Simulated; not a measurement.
## (SrO)2(KF)2 [001] superlattice, started as rocksalt type: phonon inputs changed

Which inputs matter for the phonons of (SrO)2(KF)2 [001] superlattice, started as rocksalt type, and which break the run?

Main program and level: unnamed code; DFT LDA, scalar-relativistic, plane waves, PAW.

This is a report of a sequence of runs, with most program output left out.

The structure was built from a prototype and need not be the compound's stable phase.

## (1) Starting point

Symmetry: P4/nmm, No. 129, tetragonal system. The conventional cell has a = 3.590 Å, b = 3.590 Å, c = 10.306 Å, α = 90.00°, β = 90.00°, γ = 90.00°. Nearest to F lie 5 K at 2.54 to 2.64 Å and 1 Sr at 2.55 Å. Nearest to K lie 5 F at 2.54 to 2.64 Å and 1 O at 2.66 Å. O has 5 Sr at 2.46 to 2.54 Å and 1 K at 2.66 Å nearest. Sr has 5 O at 2.46 to 2.54 Å and 1 F at 2.55 Å nearest. Farther neighbours and most contacts between anions are not listed.

## (2) Zone-centre response

The cell comes from relaxations at this level that are not shown. The zone centre is the only wavevector solved here; it holds the modes that light can see, as far as symmetry allows. The response to a homogeneous field gives the Born charges and the dielectric tensor, and its change with displacement the Raman tensors.

input.yaml

```yaml
crystal:
  lattice:
    - [2.5387491958, 2.5387491958, 0.0]
    - [-2.5387491958, 2.5387491958, 0.0]
    - [0.0, 0.0, 10.3063957861]
  atoms:
    - { symbol: F, position: [0.5, 0.5, 0.4933842526] }
    - { symbol: F, position: [1.0, 0.0, 0.7566157474] }
    - { symbol: K, position: [0.0, 0.0, 0.5000320703] }
    - { symbol: K, position: [0.5, 0.5, 0.7499679297] }
    - { symbol: O, position: [0.5, 0.5, 0.0081505324] }
    - { symbol: O, position: [1.0, 0.0, 0.2418494676] }
    - { symbol: Sr, position: [0.0, 0.0, 0.0036035784] }
    - { symbol: Sr, position: [0.5, 0.5, 0.2463964216] }
kpoints:
  mp_grid: { grid: [8, 8, 2] }
hamiltonian:
  xc: lda
scf:
  occupations: { method: fixed }
output:
  eigenvalues: true
phonons:
  method: dfpt
  dielectric: true
  rigid_motions: translations
  raman: true
```

Launch:

```console
dft run input.yaml --threads 8 --pin off --max-ram 14336MiB --backend cpu --events-out ev --progress --plain --runs-dir out
```

It took 2.4 min on 8 threads of Arm Neoverse V2, shared host; peak memory 3.1 GiB.

A gap read on the k-mesh alone can miss the band edges.

Numbers from this step:

```
gap on the k-mesh                                       : 3.383 eV
volume per atom                                         : 16.61 Å³
sum-rule residual before enforcement                    : 1.12e-4 eV/Å²
miss of the charge sum rule                             : 0.01104 e
estimated error of the dielectric tensor                : 0.01135
estimated error of the Born charges                     : 0.01281 e
point group                                             : 4/mmm
highest optical mode at the zone centre (no LO-TO term) : 385.8 cm⁻¹
lowest optical zone-centre mode                         : 75.25 cm⁻¹
mean high-frequency dielectric constant                 : 2.932
largest Born charge (third of the trace)                : 2.279 e
mean static dielectric constant                         : 11.09
top of the zone-centre spectrum with the field          : 448.5 cm⁻¹
```

Without the LO-TO term. Patterns of degenerate modes are one choice out of their space. Modes at Γ, with each element's share of the kinetic energy:

```tsv
mode	frequency (cm⁻¹)	symmetry	F %	K %	O %	Sr %
1	0.0	acoustic	12	24	10	54
2	0.0	acoustic	12	24	10	54
3	0.0	acoustic	12	24	10	54
4	75.2	Eg	29	59	1	12
5	75.2	Eg	29	59	1	12
6	75.5	Eu	20	44	4	32
7	75.5	Eu	20	44	4	32
8	113.5	Eg	4	8	5	82
9	113.5	Eg	4	8	5	82
10	155.9	A2u	6	60	6	28
11	164.3	A1g	12	54	2	32
12	192.7	A1g	3	42	0	54
13	194.6	A2u	74	13	6	7
14	211.4	Eu	1	1	85	13
15	211.4	Eu	1	1	85	13
16	226.5	Eg	0	0	93	6
17	226.5	Eg	0	0	93	6
18	240.4	A1g	76	1	13	10
19	245.1	Eu	67	31	1	0
20	245.1	Eu	67	31	1	0
21	247.7	Eg	67	33	1	0
22	247.7	Eg	67	33	1	0
23	362.3	A1g	8	3	84	5
24	385.8	A2u	8	2	78	11
```

Displacements in mode 5 (75.2 cm⁻¹), the largest set to 1:
```
F1  -1.00 -0.53  0.00
F2   1.00  0.53  0.00
K3  -1.00 -0.53  0.00
K4   1.00  0.53  0.00
O5   0.22  0.12  0.00
O6  -0.22 -0.12  0.00
Sr7  0.30  0.16  0.00
Sr8 -0.30 -0.16  0.00
```

Displacements in mode 23 (362.3 cm⁻¹), the largest set to 1:
```
F1   0.00  0.00  0.29
F2   0.00  0.00 -0.29
K3   0.00  0.00 -0.12
K4   0.00  0.00  0.12
O5   0.00  0.00 -1.00
O6   0.00  0.00  1.00
Sr7  0.00  0.00  0.10
Sr8  0.00  0.00 -0.10
```

Before it was imposed, the acoustic sum rule was missed by 1.1e-4 eV/Å² and the charge sum rule by 0.011 e. Small misses are needed for a sound result but don't prove that mesh and cutoff are converged. The lowest optical mode is real, 75.2 cm⁻¹.

## (3) Test: a smaller cell

The change under test: a smaller cell. A smaller cell should stiffen most modes. Against the base run the input also has a 2×2×1 q mesh, no Raman tensors and a cap on SCF iterations.

input.yaml: that of step 2 with these lines changed.

```diff
@@ -2,5 +2,5 @@
   lattice:
-    - [2.5387491958, 2.5387491958, 0.0]
-    - [-2.5387491958, 2.5387491958, 0.0]
-    - [0.0, 0.0, 10.3063957861]
+    - [2.411811736, 2.411811736, 0.0]
+    - [-2.411811736, 2.411811736, 0.0]
+    - [0.0, 0.0, 9.7910759968]
   atoms:
@@ -20,2 +20,3 @@
   occupations: { method: fixed }
+  max_iter: 90
 output:
@@ -26,2 +27,9 @@
   rigid_motions: translations
-  raman: true
+  qmesh: [2, 2, 1]
+  temperatures: { t_max: 1000, t_step: 50 }
+  qpath:
+    path:
+      - [[0.0, 0.0, 0.0], [0.0, 0.5, 0.0], [0.5, 0.5, 0.0], [0.0, 0.0, 0.0], [0.0, 0.0, 0.5], [0.0, 0.5, 0.5], [0.5, 0.5, 0.5], [0.0, 0.0, 0.5]]
+      - [[0.0, 0.5, 0.0], [0.0, 0.5, 0.5]]
+      - [[0.5, 0.5, 0.0], [0.5, 0.5, 0.5]]
+    npoints: 10
```

Wall time 94 s (8 threads); peak memory 1.3 GiB.

The run finished. A setting was moved off its sound value on purpose, so it serves as a test and not as the result.

The fault put into the input: a cell 5 % too short on each side.

## (4) Test: listed wavevectors

The change under test: listed wavevectors. Wavevectors can be solved one by one, with no interpolation. Against the base run the input also has no field response and no Raman tensors.

input.yaml

```yaml
crystal:
  lattice:
    - [2.5387491958, 2.5387491958, 0.0]
    - [-2.5387491958, 2.5387491958, 0.0]
    - [0.0, 0.0, 10.3063957861]
  atoms:
    - { symbol: F, position: [0.5, 0.5, 0.4933842526] }
    - { symbol: F, position: [1.0, 0.0, 0.7566157474] }
    - { symbol: K, position: [0.0, 0.0, 0.5000320703] }
    - { symbol: K, position: [0.5, 0.5, 0.7499679297] }
    - { symbol: O, position: [0.5, 0.5, 0.0081505324] }
    - { symbol: O, position: [1.0, 0.0, 0.2418494676] }
    - { symbol: Sr, position: [0.0, 0.0, 0.0036035784] }
    - { symbol: Sr, position: [0.5, 0.5, 0.2463964216] }
kpoints:
  mp_grid: { grid: [8, 8, 2] }
hamiltonian:
  xc: lda
scf:
  occupations: { method: fixed }
output:
  eigenvalues: true
phonons:
  method: dfpt
  qpoints: [[0.5, 0, 0], [0.5, 0.5, 0], [0.25, 0, 0]]
```

Wall time 2.3 min (8 threads); peak memory 1.9 GiB; 17 min of CPU time.

This step gave:

| Item | Value |
| --- | --- |
| sum-rule residual before enforcement | 3.85e-5 eV/Å² |

Frequencies (cm⁻¹) solved at each listed wavevector; negative means imaginary. Points related by symmetry give equal rows. Frequencies by wavevector, by row:

```tsv
q in reciprocal lattice units	mode 1	mode 2	mode 3	mode 4	mode 22	mode 23	mode 24
0.5 0 0	101.7	101.7	118.2	118.2	314.3	417.1	417.1
0.5 0.5 0	101	101	111	111	294.3	294.9	294.9
0.25 0 0	62.5	74.1	105.8	109.4	348.1	398.2	432.3
```

Without the LO-TO term. Patterns of degenerate modes are one choice out of their space. Modes at Γ, with each element's share of the kinetic energy:

(Unchanged from step 2.)

Solved one by one, the lowest modes are 101.7 cm⁻¹ at q = (0.5, 0, 0), 101.0 cm⁻¹ at q = (0.5, 0.5, 0) and 62.5 cm⁻¹ at q = (0.25, 0, 0).

## (5) Summary of results

| Property | Result |
| --- | --- |
| highest optical mode at the zone centre (no LO-TO term), base | 386 cm⁻¹ |
| lowest optical zone-centre mode, base | 75.2 cm⁻¹ |
| highest optical mode at the zone centre (no LO-TO term), listed wavevectors | 386 cm⁻¹ |
| lowest optical zone-centre mode, listed wavevectors | 75.2 cm⁻¹ |

**Reading.** With a smaller cell the modes at Γ move by up to 98.6 cm⁻¹, and the result is not to be trusted. Solved one by one, the lowest modes are 101.7 cm⁻¹ at q = (0.5, 0, 0), 101.0 cm⁻¹ at q = (0.5, 0.5, 0) and 62.5 cm⁻¹ at q = (0.25, 0, 0). The starting cell was built on a prototype and not taken from a measurement, so the phase need not exist. These are harmonic frequencies at zero temperature: anharmonic shifts, linewidths and thermal expansion are left out.

[Logs are printed without paths, hosts, clocks, repeated set-up lines and the standing remarks that a program may print on its own settings, such as how far it seeks lower states.]

[Hosts, paths, dates, database ids (printed as entryN), source tags and the programs' standing remarks are cut or masked in the printed files.]
